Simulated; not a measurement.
# Random alloy of the tetragonal HfO2-TiO2 line, x = 0.1875 (96 atoms), relaxed: mesh and functional compared

Which bonds does the relaxation leave, and how do the Kohn-Sham gap, forces and pressure change with k-mesh and functional?

Calculated with an electronic-structure code: Kohn-Sham DFT, PBE, PAW (set soft_2), plane waves; cutoff 420 eV, k-mesh 2×2×2, fermi-dirac smearing of 0.025 eV.

**The cell**

The cell holds 96 atoms: 26 Hf, 64 O and 6 Ti. Its edges and angles: a = 10.059 Å, b = 10.059 Å, c = 10.362 Å, α = 90.0°, β = 90.0°, γ = 90.0°. It derives from HfO2 (tetragonal HfO2-TiO2) and TiO2, repeated 2×2×2. Tetragonal HfO2-TiO2: 96 atoms, 6 of 32 Hf sites given to Ti at random, cell and internal coordinates interpolated linearly between the end members (Vegard's rule); not relaxed, displaced by a Gaussian of 0.02 Å. Lattice constants are starting values near those of PBE.

Cell and atoms were relaxed with PBE. The walk converged after 20 steps by the program's count, with a largest force component of 0.0102 eV/Å; it began at an r.m.s. force component of 0.60 eV/Å. The edges went from 10.059, 10.059, 10.362 to 10.082, 10.216, 10.654 Å, and the volume from 10.920 to 11.410 Å³ an atom (+4.5 %).

The input of the reference single point:

```yaml
crystal:
  lattice:
    - [10.07807, 0.02821, 0.29109]
    - [0.02821, 10.21582, -0.10302]
    - [0.29986, -0.10612, 10.64924]
  atoms:
    - { symbol: Hf, position: [0.22654, 0.41182, 0.10867] }
    - { symbol: Hf, position: [0.25972, 0.10406, 0.37797] }
    - { symbol: O, position: [0.11863, 0.06877, 0.0435] }
    - { symbol: O, position: [0.1099, 0.01398, 0.28251] }
    [... 90 atom lines left out ...]
    - { symbol: O, position: [0.61909, 0.75287, 0.97938] }
    - { symbol: O, position: [0.63926, 0.76768, 0.73298] }
kpoints:
  mp_grid: { grid: [2, 2, 2] }
hamiltonian:
  xc: pbe
scf:
  occupations: { method: fermi_dirac, width: 0.025 }
output:
  forces: true
  stress: true
  populations: true
  dos:
    method: { smearing: { sigma: 0.08 } }
    de: 0.05
    projected: { site_lists: { Hf: [Hf], O: [O], Ti: [Ti] } }
  eigenvalues: true
  write_density: true
  write_potential: true
  volumetric_format: npy
```

**Bonds after relaxation**

Bonds by pair of elements; cutoffs follow the first minimum of g(r), held within bounds set by covalent radii, and pairs that aren't listed don't count as bonded:

```
pair A-B  cutoff (Å)  bonds  mean length (Å)  spread (Å)  shortest (Å)  B about A  A about B
    O-Hf        2.83    190             2.21       0.168          2.00       2.97       7.31
    O-Ti        2.64     35             2.02       0.199          1.83      0.547       5.83
```

How many atoms have how many bonded neighbours:

```
element  mean   3   4  5  6   7  8
     Hf  7.31   0   0  0  1  16  9
      O  3.52  31  33  0  0   0  0
     Ti  5.83   0   0  1  5   0  0
```

**Levels of theory**

Single points at the relaxed geometry:

| functional | k-mesh | Kohn-Sham gap (eV) | pressure (GPa) | r.m.s. force component (eV/Å) | SCF cycles | time |
| --- | --- | --- | --- | --- | --- | --- |
| PBE | 2×2×2 | 3.176 | 0.00 | 0.003 | 10 | 9.2 s |
| PBE | 3×3×3 | 3.176 | 0.00 | 0.003 | 10 | 15 s |
| PBE | 1×1×1 | 3.175 | 0.05 | 0.013 | 10 | 3.1 s |
| HSE06 | 1×1×1 | 4.838 | -6.01 | 0.096 | 27 | 56 s |
| r2SCAN | 2×2×2 | 3.557 | -5.59 | 0.040 | 11 | 17 s |
| PBEsol | 2×2×2 | 3.155 | -7.21 | 0.041 | 12 | 11 s |

The gap is that between the highest filled and lowest empty Kohn-Sham level on the run's k-points. Cutoffs: 420 eV for PBE, HSE06 and PBEsol; 500 eV for r2SCAN.

**Findings**

The relaxation changed a cell angle by 3.3°, the edge ratios by 2.6 % and moved atoms by 0.35 Å r.m.s., so the cell may have left the structure that it is named for. The Kohn-Sham gap is 3.18 eV with PBE on the 2×2×2 mesh and 3.18 eV on 3×3×3. On the 1×1×1 mesh HSE06 changes the gap by +1.66 eV against PBE. Carrying that shift over to the 3×3×3 mesh gives 3.18 + 1.66 = 4.84 eV, an estimate that takes the shift to be alike at all k-points. On the reference's mesh the gap changes with r2SCAN by +0.38 eV and PBEsol by -0.02 eV. Against the reference the pressure changes with r2SCAN by -5.6 GPa and PBEsol by -7.2 GPa; a negative change means a smaller volume than PBE would take. The denser mesh moves the energy by -0.0 meV/atom and the pressure by +0.00 GPa.

Limits: All single points share the geometry relaxed with PBE. One random arrangement of the atoms on their sites. Spin–orbit coupling is left out, which matters for the levels of the heavy elements. In some runs the program notes that the exchange threshold is loose for the stress and the SCF threshold is loose for the stress.

Measured cost of this study's runs, whether or not they are used above (Hf13Ti3O32, 96 atoms), all on 1 × NVIDIA H100 80GB HBM3 with 6 threads of AMD EPYC 7R13 (Zen 3), shared host:

| run | level | k-mesh | cutoff | wall time |
| --- | --- | --- | --- | --- |
| SCF | PBE | 2×2×2 | 420 eV | 6.1 s |
| cell relaxation | PBE | 2×2×2 | 420 eV | 93 s |
| SCF and DOS | PBE | 2×2×2 | 420 eV | 9.2 s |
| SCF and DOS | PBE | 3×3×3 | 420 eV | 15 s |
| SCF and DOS | PBE | 1×1×1 | 420 eV | 3.1 s |
| SCF and DOS | HSE06 | 1×1×1 | 420 eV | 56 s |
| SCF and DOS | r2SCAN | 2×2×2 | 500 eV | 17 s |
| SCF and DOS | PBEsol | 2×2×2 | 420 eV | 11 s |

[Logs are printed without paths, hosts, clocks, repeated set-up lines and the standing remarks that a program may print on its own settings, such as how far it seeks lower states.]

[Hosts, paths, dates, database ids (printed as entryN), source tags and the programs' standing remarks are cut or masked in the printed files.]
